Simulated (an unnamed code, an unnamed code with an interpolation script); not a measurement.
## SiO2 (Cristobalite): what limits a Wannier interpolation of GW

Aim: vary the Wannier model and the GW settings for SiO2 (Cristobalite) and see what the interpolated bands lose.

Method: maximally localised Wannier functions, LDA, plane waves, PAW; PAW set soft_1, in the unnamed code.

The database entry behind the starting cell lists a temperature of 340 K, so it need not match the best structure at ambient conditions.

## Step 1: Starting point

Symmetry: P4_12_12, No. 92, tetragonal system. Conventional cell: a = 4.982 Å, b = 4.982 Å, c = 6.963 Å, α = 90.00°, β = 90.00°, γ = 90.00°. Nearest to Si lie 4 O at 1.60 to 1.61 Å. Nearest to O lie 2 Si at 1.60 to 1.61 Å. Farther neighbours and most contacts between anions are not listed.

The cell and positions come from the Crystallography Open Database and are kept as given unless a step says otherwise.

## Step 2: Wannier model on 8×8×4

Localised functions give a small Hamiltonian that interpolates between mesh points at no cost.

File input.yaml:

```yaml
crystal:
  lattice:
    - [4.982, 0.0, 0.0]
    - [0.0, 4.982, 0.0]
    - [0.0, 0.0, 6.963]
  atoms:
    - { symbol: Si, position: [0.29897, 0.29897, 0.0] }
    - { symbol: Si, position: [0.20103, 0.79897, 0.25] }
    - { symbol: Si, position: [0.70103, 0.70103, 0.5] }
    - { symbol: Si, position: [0.79897, 0.20103, 0.75] }
    - { symbol: O, position: [0.23989, 0.10347, 0.17813] }
    - { symbol: O, position: [0.39653, 0.73989, 0.42813] }
    - { symbol: O, position: [0.76011, 0.89653, 0.67813] }
    - { symbol: O, position: [0.60347, 0.26011, 0.92813] }
    - { symbol: O, position: [0.73989, 0.39653, 0.57187] }
    - { symbol: O, position: [0.89653, 0.76011, 0.32187] }
    - { symbol: O, position: [0.26011, 0.60347, 0.07187] }
    - { symbol: O, position: [0.10347, 0.23989, 0.82187] }
kpoints:
  mp_grid: { grid: [4, 4, 2] }
hamiltonian:
  xc: lda
  pseudopotentials: { kind: paw, paw: { folder: soft_1 }, xc_functional: pbe }
scf:
  occupations: { method: fixed }
  n_extra_bands: 91
output:
  wannier:
    kmesh: [8, 8, 4]
    projections:
      - { species: O, l: p, shell: 2 }
      - { species: Si, l: s, shell: 3 }
      - { species: Si, l: p, shell: 3 }
    minimise: true
    write_hr: true
    seedname: w
    conv_tol: 1.0e-06
    max_iter: 20000
    stability_check: false
    disentanglement:
      window: [-2.45, 17.57]
      frozen_window: [-2.45, 9.51]
      conv_tol: 1.0e-08
```

On the command line:

```
> dft run input.yaml --threads 3 --pin off --max-ram 92160MiB --backend cuda --events-out ev --progress --plain --runs-dir out --devices 1 --max-vram 13GiB
```

Numbers of over 12 decimals in the logs are rounded to 6 here.

The log of the run:

```text
scf.n_extra_bands = 91 over 32 filled bands (N_el = 64.0): the run solves 123 bands
GPUs: using 1 of 1 available (devices: 1).
Engine: dft, x86_64-unknown-linux-gnu
Pseudopotentials: kind: paw
Pseudopotential: Si, paw, valence charge 4, recommended cutoff 420 eV (normal), soft_1/Si.paw
Pseudopotential: O, paw, valence charge 6, recommended cutoff 420 eV (normal), soft_1/O.paw
Functional definition: SPW92
  exchange = slater_x
  correlation = pw_c
device memory: the entry about to start is reckoned to put 4.6 GiB on a device that reports 17.2 GiB free (of which the cap on the GPU budget leaves the run 13.0 GiB)
GPU FFT provider: cuFFT
GPU libraries: cuBLAS 13.8.2, cuFFT 12.4.0, cuSOLVER 12.3.4
Crystal: 12 atoms, lattice volume = 172.824 Å³
Basis set: ecut = 420 eV, 3387 PW (Γ)
Bands: 123, of which v1, the nominal top of the filled ones, is band 32 counted from 1 (31 counted from 0)
Symmetry: 8 space group operations
Space group: P41212 (ITA 92), of the structure as read, at distance tolerance 5.6e-5 Å
k-points: 12 of 32
Non-local potential: Si, projectors of the file, l = 0: 2, l = 1: 2, l = 2: 1
Non-local potential: O, projectors of the file, l = 0: 2, l = 1: 2, l = 2: 1
PAW form: soft (Blöchl's): semilocal exchange-correlation on the pseudo side does not see the compensation charge
PAW frozen core: Si, regenerated for the run's functional, and the local potential with it (the file was generated under x = pbe(κ = 0.804, μ = 0.219515), c = pbe(β = 0.066725))
PAW frozen core: O, regenerated for the run's functional, and the local potential with it (the file was generated under x = pbe(κ = 0.804, μ = 0.219515), c = pbe(β = 0.066725))
PAW one-centre angular grid: Si, 110 points (default); XC on 64 Gauss nodes
PAW one-centre angular grid: O, 110 points (default); XC on 64 Gauss nodes
Initial density: superposition of atomic densities (chi_scale 0.1, normalization cell, long waves kept (reshape's long-wave potential 0.00 eV rms))
Initial wavefunctions: pseudopotential atomic-orbital guess
GPU buffer pool allocated for 62208 grid points (all kernels)
GPU transforms: local potential and band sums: pruned to the plane-wave sphere, on 36×36×48
Functional: x = slater, c = lda
SCF iter   1: F=—  HF=-6897.478250 eV  |F-HF|=—  |Δ(HF+E_count)|=         —  Δρ=1.20e-1  dr2=2.22e1  ethr=3.10e-3  ⟨swp⟩=5.1  Hψ=5446  notcnv=0  defer=1047
preconditioner: auto → Resta (q_TF=auto, 2.312 Å⁻¹)  ε∞=1.5  [insulator: Δε(μ)=7.232 eV  Ē_g=31.005 eV  n_scr=36 (ndim 8)  ℏωp=22.6 eV  f_vac=0.116  ε∞_Penn≈1.5]
SCF iter   2: F=—  HF=-6891.206589 eV  |F-HF|=—  |Δ(HF+E_count)|=    6.27e0  Δρ=4.89e-2  dr2=1.50e0  ethr=3.10e-3  ⟨swp⟩=2.2  Hψ=2164  notcnv=0  defer=1040
[...]
E_local      = -4519.505770  (includes V_loc(G=0)·N_el)
  E_nonlocal   = 529.741730
  E_hartree    = 1680.880244
  E_xc         = -790.350169
  E_vxc        = -920.763737  (∫ρ·V_xc dr)
  E_paw        = -3165.461313  (= ΣΔE_a)
  E_vpaw       = -377.760233  (= ΣTr[D̂ρ^β])
  E_aug_tail   = 0.006865  (compensation charges beyond the density's cutoff)
  E_ewald      = -2175.829413
  E_core_change = 1.112695  (= ΣΔE_core)
  E_smearing   = -0.000000  (= −TS)
  E_closure    = -0.000000  (closes the sum)
  Σ components = -6890.781777   (vs F -6890.781777, Δ=0.00e0)
--- Band table (eV; the first three rows and the last of 12) ---
  k-point 0: bands = [... 28 lower, 0.3263, 0.7216, 0.7216, 0.9895, 6.5098, 9.5953, 9.5953, 10.0235, ... 87 higher]
  k-point 1: bands = [... 28 lower, 0.4748, 0.4748, 0.5914, 0.5914, 7.7385, 7.7385, 10.2349, 10.2349, ... 87 higher]
  k-point 2: bands = [... 28 lower, 0.2650, 0.5142, 0.6620, 0.8028, 7.1320, 9.7322, 9.7660, 10.0624, ... 87 higher]
  k-point 11: bands = [... 28 lower, 0.3490, 0.3490, 0.3490, 0.3490, 10.0023, 10.0023, 10.0023, 10.0023, ... 87 higher]
Wannier search: line search 1 of at most 20000: gauge-dependent spread (as the search counts it) 284.9638234 Å², largest recent change 4.1e1 Å² against conv_tol 1.0e-6 Å², 0 stops escaped
Wannier search: line search 100 of at most 20000: gauge-dependent spread (as the search counts it) 207.0343206 Å², largest recent change 3.5e-2 Å² against conv_tol 1.0e-6 Å², 0 stops escaped
Wannier search: line search 200 of at most 20000: gauge-dependent spread (as the search counts it) 205.0751276 Å², largest recent change 1.5e-2 Å² against conv_tol 1.0e-6 Å², 0 stops escaped
Wannier search: line search 300 of at most 20000: gauge-dependent spread (as the search counts it) 204.2266306 Å², largest recent change 1.2e-2 Å² against conv_tol 1.0e-6 Å², 0 stops escaped
Wannier search: line search 400 of at most 20000: gauge-dependent spread (as the search counts it) 203.4972089 Å², largest recent change 1.1e-2 Å² against conv_tol 1.0e-6 Å², 0 stops escaped
Wannier search: line search 500 of at most 20000: gauge-dependent spread (as the search counts it) 202.4251918 Å², largest recent change 6.8e-3 Å² against conv_tol 1.0e-6 Å², 0 stops escaped
Wannier search: line search 600 of at most 20000: gauge-dependent spread (as the search counts it) 201.4770225 Å², largest recent change 1.0e-2 Å² against conv_tol 1.0e-6 Å², 0 stops escaped
Wannier search: line search 700 of at most 20000: gauge-dependent spread (as the search counts it) 200.6357357 Å², largest recent change 4.3e-2 Å² against conv_tol 1.0e-6 Å², 0 stops escaped
[...]
Wannier search: line search 1400 of at most 20000: gauge-dependent spread (as the search counts it) 178.0924811 Å², largest recent change 9.5e-1 Å² against conv_tol 1.0e-6 Å², 0 stops escaped
Wannier search: line search 1500 of at most 20000: gauge-dependent spread (as the search counts it) 16.0154110 Å², largest recent change 6.1e-1 Å² against conv_tol 1.0e-6 Å², 0 stops escaped
Wannier search: line search 1600 of at most 20000: gauge-dependent spread (as the search counts it) 11.8825091 Å², largest recent change 4.3e-2 Å² against conv_tol 1.0e-6 Å², 0 stops escaped
Wannier search: line search 1700 of at most 20000: gauge-dependent spread (as the search counts it) 10.5020585 Å², largest recent change 1.8e-4 Å² against conv_tol 1.0e-6 Å², 0 stops escaped
[key lines of the parts left out:]
SCF converged after 7 iterations
Free energy (F): -6890.781777 eV
Fermi energy:    0.989490 eV
```

The job ended after 94 s (1 × NVIDIA H100 80GB HBM3 (shared by 6 runs) with 3 threads of AMD EPYC 7R13 (Zen 3), shared host; peak memory 1.4 GiB).

Numbers from this step:

| Quantity | Value |
| --- | --- |
| gauge-invariant spread | 75.94 Å² |
| diagonal spread | 0.07656 Å² |
| off-diagonal spread | 10.42 Å² |
| total spread | 86.44 Å² |
| least projectability | 2.78e-9 |
| localisation steps | 1745 |
| disentanglement steps | 342 |
| r.m.s. interpolation error | 2.80e-4 eV |
| r.m.s. error near the gap | 2.74e-4 eV |

Near the gap the model misses directly solved bands by 0.3 meV r.m.s. and by 3 meV at most in the window tested. This tests the starting bands, not the corrections carried with them.

## Step 3: Wannier model on 4×4×2

Changes to input.yaml since step 2:

```diff
@@ -28,3 +28,3 @@
   wannier:
-    kmesh: [8, 8, 4]
+    kmesh: [4, 4, 2]
     projections:
```

The log of the run:

```text
[...]
GPUs: using 1 of 1 available (devices: 1).
[...]
GPU FFT provider: cuFFT
GPU libraries: cuBLAS 13.8.2, cuFFT 12.4.0, cuSOLVER 12.3.4
Crystal: 12 atoms, lattice volume = 172.824 Å³
Basis set: ecut = 420 eV, 3387 PW (Γ)
Bands: 123, of which v1, the nominal top of the filled ones, is band 32 counted from 1 (31 counted from 0)
Symmetry: 8 space group operations
[...]
k-points: 12 of 32
[...]
GPU buffer pool allocated for 62208 grid points (all kernels)
[...]
SCF iter   1: F=—  HF=-6897.478250 eV  |F-HF|=—  |Δ(HF+E_count)|=         —  Δρ=1.20e-1  dr2=2.22e1  ethr=3.10e-3  ⟨swp⟩=5.1  Hψ=5446  notcnv=0  defer=1047
[...]
SCF iter   7: F=-6890.781777 eV  HF=-6890.781777 eV  |F-HF|=7.25e-9  |Δ(HF+E_count)|=   7.05e-7  Δρ=4.29e-6  dr2=2.17e-8  ethr=1.56e-10  ⟨swp⟩=17.8  Hψ=14719  notcnv=0
SCF 1 converged in 7 iterations: F = -6890.781777 eV  dr2 = 2.17e-8
[...]
NSCF: frozen V_eff on 12 k-points
[...]
SCF converged after 7 iterations
Free energy (F): -6890.781777 eV
[...]
Internal energy: -6890.781777 eV  (E = F + TS)
E sigma→0 (E₀):  -6890.781777 eV
Fermi energy:    0.989490 eV
[...]
--- Band table (eV; the first three rows and the last of 12) ---
  k-point 0: bands = [... 28 lower, 0.3263, 0.7216, 0.7216, 0.9895, 6.5098, 9.5953, 9.5953, 10.0235, ... 87 higher]
  k-point 1: bands = [... 28 lower, 0.4748, 0.4748, 0.5914, 0.5914, 7.7385, 7.7385, 10.2349, 10.2349, ... 87 higher]
  k-point 2: bands = [... 28 lower, 0.2650, 0.5142, 0.6620, 0.8028, 7.1320, 9.7322, 9.7660, 10.0624, ... 87 higher]
  k-point 11: bands = [... 28 lower, 0.3490, 0.3490, 0.3490, 0.3490, 10.0023, 10.0023, 10.0023, 10.0023, ... 87 higher]
[...]
```

The job ended after 37 s (1 × NVIDIA H100 80GB HBM3 (shared by 6 runs) with 3 threads; peak memory 1 GiB).

This step gave:

```yaml
gauge_invariant_spread: 64.16 Å²
diagonal_spread: 0.08473 Å²
off_diagonal_spread: 9.725 Å²
total_spread: 73.97 Å²
least_projectability: 1.07e-6
localisation_steps: 163
disentanglement_steps: 107
r_m_s_interpolation_error: 0.004020 eV
r_m_s_error_near_the_gap: 0.004876 eV
```

Near the gap the model misses directly solved bands by 4.9 meV r.m.s. and by 62 meV at most in the window tested. This tests the starting bands, not the corrections carried with them.

Frozen up to 8.52 eV; above it the model need not follow the bands. Electronic bands along the path, in eV, zero at the valence-band top; v1 is the highest filled band, c1 the lowest empty one:

| point | v4 | v3 | v2 | v1 | c1 | c2 | c3 | c4 |
| --- | --- | --- | --- | --- | --- | --- | --- | --- |
| Γ | -0.66 | -0.27 | -0.27 | 0.00 | 5.52 | 8.61 | 8.61 | 9.03 |
| halfway | -0.72 | -0.48 | -0.33 | -0.19 | 6.14 | 8.75 | 8.80 | 9.07 |
| X | -0.66 | -0.66 | -0.47 | -0.47 | 7.56 | 7.56 | 9.05 | 9.05 |
| halfway | -0.66 | -0.66 | -0.56 | -0.56 | 7.92 | 7.92 | 8.90 | 8.90 |
| M | -0.60 | -0.60 | -0.56 | -0.56 | 8.51 | 8.51 | 8.68 | 8.68 |
| halfway | -0.87 | -0.57 | -0.48 | -0.30 | 6.70 | 8.65 | 8.96 | 9.10 |
| Γ | -0.66 | -0.27 | -0.27 | 0.00 | 5.52 | 8.61 | 8.61 | 9.03 |
| halfway | -0.62 | -0.47 | -0.30 | -0.12 | 5.85 | 7.89 | 8.86 | 9.13 |
| Z | -0.51 | -0.51 | -0.40 | -0.40 | 6.75 | 6.75 | 9.25 | 9.25 |
| halfway | -0.75 | -0.75 | -0.25 | -0.25 | 7.17 | 7.17 | 9.11 | 9.11 |
| R | -0.95 | -0.95 | -0.16 | -0.16 | 7.94 | 7.94 | 8.65 | 8.65 |
| halfway | -0.92 | -0.92 | -0.29 | -0.29 | 8.32 | 8.32 | 8.82 | 8.82 |
| A | -0.64 | -0.64 | -0.64 | -0.64 | 9.02 | 9.02 | 9.02 | 9.02 |
| halfway | -0.81 | -0.81 | -0.28 | -0.28 | 7.57 | 7.57 | 9.24 | 9.24 |
| Z | -0.51 | -0.51 | -0.40 | -0.40 | 6.75 | 6.75 | 9.25 | 9.25 |
| jump to X | -0.66 | -0.66 | -0.47 | -0.47 | 7.56 | 7.56 | 9.05 | 9.05 |
| halfway | -0.85 | -0.85 | -0.27 | -0.27 | 7.71 | 7.71 | 8.92 | 8.92 |
| R | -0.95 | -0.95 | -0.16 | -0.16 | 7.94 | 7.94 | 8.65 | 8.65 |
| jump to M | -0.60 | -0.60 | -0.56 | -0.56 | 8.51 | 8.51 | 8.68 | 8.68 |
| halfway | -0.63 | -0.63 | -0.59 | -0.59 | 8.68 | 8.68 | 8.84 | 8.84 |
| A | -0.64 | -0.64 | -0.64 | -0.64 | 9.02 | 9.02 | 9.02 | 9.02 |

The same for Kohn-Sham, solved directly:

| point | v4 | v3 | v2 | v1 | c1 | c2 | c3 | c4 |
| --- | --- | --- | --- | --- | --- | --- | --- | --- |
| Γ | -0.66 | -0.27 | -0.27 | 0.00 | 5.52 | 8.61 | 8.61 | 9.03 |
| X | -0.66 | -0.66 | -0.47 | -0.47 | 7.56 | 7.56 | 9.03 | 9.03 |
| M | -0.60 | -0.60 | -0.56 | -0.56 | 8.51 | 8.51 | 8.67 | 8.67 |
| Γ | -0.66 | -0.27 | -0.27 | 0.00 | 5.52 | 8.61 | 8.61 | 9.03 |
| Z | -0.51 | -0.51 | -0.40 | -0.40 | 6.75 | 6.75 | 9.25 | 9.25 |
| R | -0.95 | -0.95 | -0.16 | -0.16 | 7.94 | 7.94 | 8.65 | 8.65 |
| A | -0.64 | -0.64 | -0.64 | -0.64 | 9.01 | 9.01 | 9.01 | 9.01 |
| Z | -0.51 | -0.51 | -0.40 | -0.40 | 6.75 | 6.75 | 9.25 | 9.25 |
| X | -0.66 | -0.66 | -0.47 | -0.47 | 7.56 | 7.56 | 9.03 | 9.03 |
| R | -0.95 | -0.95 | -0.16 | -0.16 | 7.94 | 7.94 | 8.65 | 8.65 |
| M | -0.60 | -0.60 | -0.56 | -0.56 | 8.51 | 8.51 | 8.67 | 8.67 |
| A | -0.64 | -0.64 | -0.64 | -0.64 | 9.01 | 9.01 | 9.01 | 9.01 |

## Step 4: A faulty Wannier input

Changes to input.yaml since step 3:

```diff
@@ -39,5 +39,2 @@
     stability_check: false
-    disentanglement:
-      window: [-2.45, 17.57]
-      frozen_window: [-2.45, 9.51]
-      conv_tol: 1.0e-08
+    disentanglement: { window: [-2.45, 17.57] }
```

The log of the run:

```text
[...]
GPUs: using 1 of 1 available (devices: 1).
[...]
GPU FFT provider: cuFFT
GPU libraries: cuBLAS 13.8.2, cuFFT 12.4.0, cuSOLVER 12.3.4
Crystal: 12 atoms, lattice volume = 172.824 Å³
Basis set: ecut = 420 eV, 3387 PW (Γ)
Bands: 123, of which v1, the nominal top of the filled ones, is band 32 counted from 1 (31 counted from 0)
Symmetry: 8 space group operations
[...]
k-points: 12 of 32
[...]
GPU buffer pool allocated for 62208 grid points (all kernels)
[...]
SCF iter   1: F=—  HF=-6897.478250 eV  |F-HF|=—  |Δ(HF+E_count)|=         —  Δρ=1.20e-1  dr2=2.22e1  ethr=3.10e-3  ⟨swp⟩=5.1  Hψ=5446  notcnv=0  defer=1047
[...]
SCF iter   7: F=-6890.781777 eV  HF=-6890.781777 eV  |F-HF|=7.25e-9  |Δ(HF+E_count)|=   7.05e-7  Δρ=4.29e-6  dr2=2.17e-8  ethr=1.56e-10  ⟨swp⟩=17.8  Hψ=14719  notcnv=0
SCF 1 converged in 7 iterations: F = -6890.781777 eV  dr2 = 2.17e-8
[...]
SCF converged after 7 iterations
Free energy (F): -6890.781777 eV
[...]
Internal energy: -6890.781777 eV  (E = F + TS)
E sigma→0 (E₀):  -6890.781777 eV
Fermi energy:    0.989490 eV
[...]
--- Band table (eV; the first three rows and the last of 12) ---
  k-point 0: bands = [... 28 lower, 0.3263, 0.7216, 0.7216, 0.9895, 6.5098, 9.5953, 9.5953, 10.0235, ... 87 higher]
  k-point 1: bands = [... 28 lower, 0.4748, 0.4748, 0.5914, 0.5914, 7.7385, 7.7385, 10.2349, 10.2349, ... 87 higher]
  k-point 2: bands = [... 28 lower, 0.2650, 0.5142, 0.6620, 0.8028, 7.1320, 9.7322, 9.7660, 10.0624, ... 87 higher]
  k-point 11: bands = [... 28 lower, 0.3490, 0.3490, 0.3490, 0.3490, 10.0023, 10.0023, 10.0023, 10.0023, ... 87 higher]
[...]
```

Wall time 17 s (1 × NVIDIA H100 80GB HBM3 (shared by 6 runs) with 3 threads); peak memory 1 GiB; 25 s of CPU time.

Numbers from this step:

- gauge-invariant spread: 63.83 Å²
- diagonal spread: 0.08418 Å²
- off-diagonal spread: 9.606 Å²
- total spread: 73.52 Å²
- least projectability: 7.53e-7
- localisation steps: 130
- disentanglement steps: 142
- r.m.s. interpolation error: 0.03415 eV
- r.m.s. error near the gap: 0.03377 eV

No frozen window. The electronic bands at the labelled points (eV, zero at the valence-band top; v1 is the highest filled band, c1 the lowest empty one):

| point | v4 | v3 | v2 | v1 | c1 | c2 | c3 | c4 |
| --- | --- | --- | --- | --- | --- | --- | --- | --- |
| Γ | -0.66 | -0.27 | -0.27 | 0.00 | 5.52 | 8.61 | 8.61 | 9.03 |
| halfway | -0.72 | -0.47 | -0.33 | -0.19 | 6.16 | 8.75 | 8.80 | 9.08 |
| X | -0.66 | -0.66 | -0.46 | -0.46 | 7.59 | 7.59 | 9.05 | 9.05 |
| halfway | -0.66 | -0.66 | -0.56 | -0.56 | 7.98 | 7.98 | 8.91 | 8.91 |
| M | -0.60 | -0.60 | -0.55 | -0.55 | 8.60 | 8.60 | 8.69 | 8.69 |
| halfway | -0.87 | -0.56 | -0.48 | -0.30 | 6.75 | 8.65 | 8.98 | 9.10 |
| Γ | -0.66 | -0.27 | -0.27 | 0.00 | 5.52 | 8.61 | 8.61 | 9.03 |
| halfway | -0.62 | -0.47 | -0.30 | -0.12 | 5.86 | 7.90 | 8.85 | 9.13 |
| Z | -0.51 | -0.51 | -0.39 | -0.39 | 6.76 | 6.76 | 9.25 | 9.25 |
| halfway | -0.75 | -0.75 | -0.25 | -0.25 | 7.17 | 7.17 | 9.11 | 9.11 |
| R | -0.95 | -0.95 | -0.16 | -0.16 | 7.95 | 7.95 | 8.65 | 8.65 |
| halfway | -0.91 | -0.91 | -0.29 | -0.29 | 8.34 | 8.34 | 8.83 | 8.83 |
| A | -0.63 | -0.63 | -0.63 | -0.63 | 9.03 | 9.03 | 9.03 | 9.03 |
| halfway | -0.81 | -0.81 | -0.28 | -0.28 | 7.58 | 7.58 | 9.24 | 9.24 |
| Z | -0.51 | -0.51 | -0.39 | -0.39 | 6.76 | 6.76 | 9.25 | 9.25 |
| jump to X | -0.66 | -0.66 | -0.46 | -0.46 | 7.59 | 7.59 | 9.05 | 9.05 |
| halfway | -0.83 | -0.83 | -0.27 | -0.27 | 7.73 | 7.73 | 8.92 | 8.92 |
| R | -0.95 | -0.95 | -0.16 | -0.16 | 7.95 | 7.95 | 8.65 | 8.65 |
| jump to M | -0.60 | -0.60 | -0.55 | -0.55 | 8.60 | 8.60 | 8.69 | 8.69 |
| halfway | -0.62 | -0.62 | -0.59 | -0.59 | 8.75 | 8.75 | 8.85 | 8.85 |
| A | -0.63 | -0.63 | -0.63 | -0.63 | 9.03 | 9.03 | 9.03 | 9.03 |

The same for Kohn-Sham, solved directly:

(Unchanged from step 3.)

The fault put into this input: nothing frozen.

(Continued in part 2 of 2.)

[Paths, hosts, dates, memory and timing lines, banners, echoed tables and standing remarks are left out of the program output.]

[Logs are printed without paths, hosts, clocks, repeated set-up lines and the standing remarks that a program may print on its own settings, such as how far it seeks lower states.]

[Runs of the session that timed out or met a known fault of the program may be left out.]

[Hosts, paths, dates, database ids (printed as entryN), source tags and the programs' standing remarks are cut or masked in the printed files.]
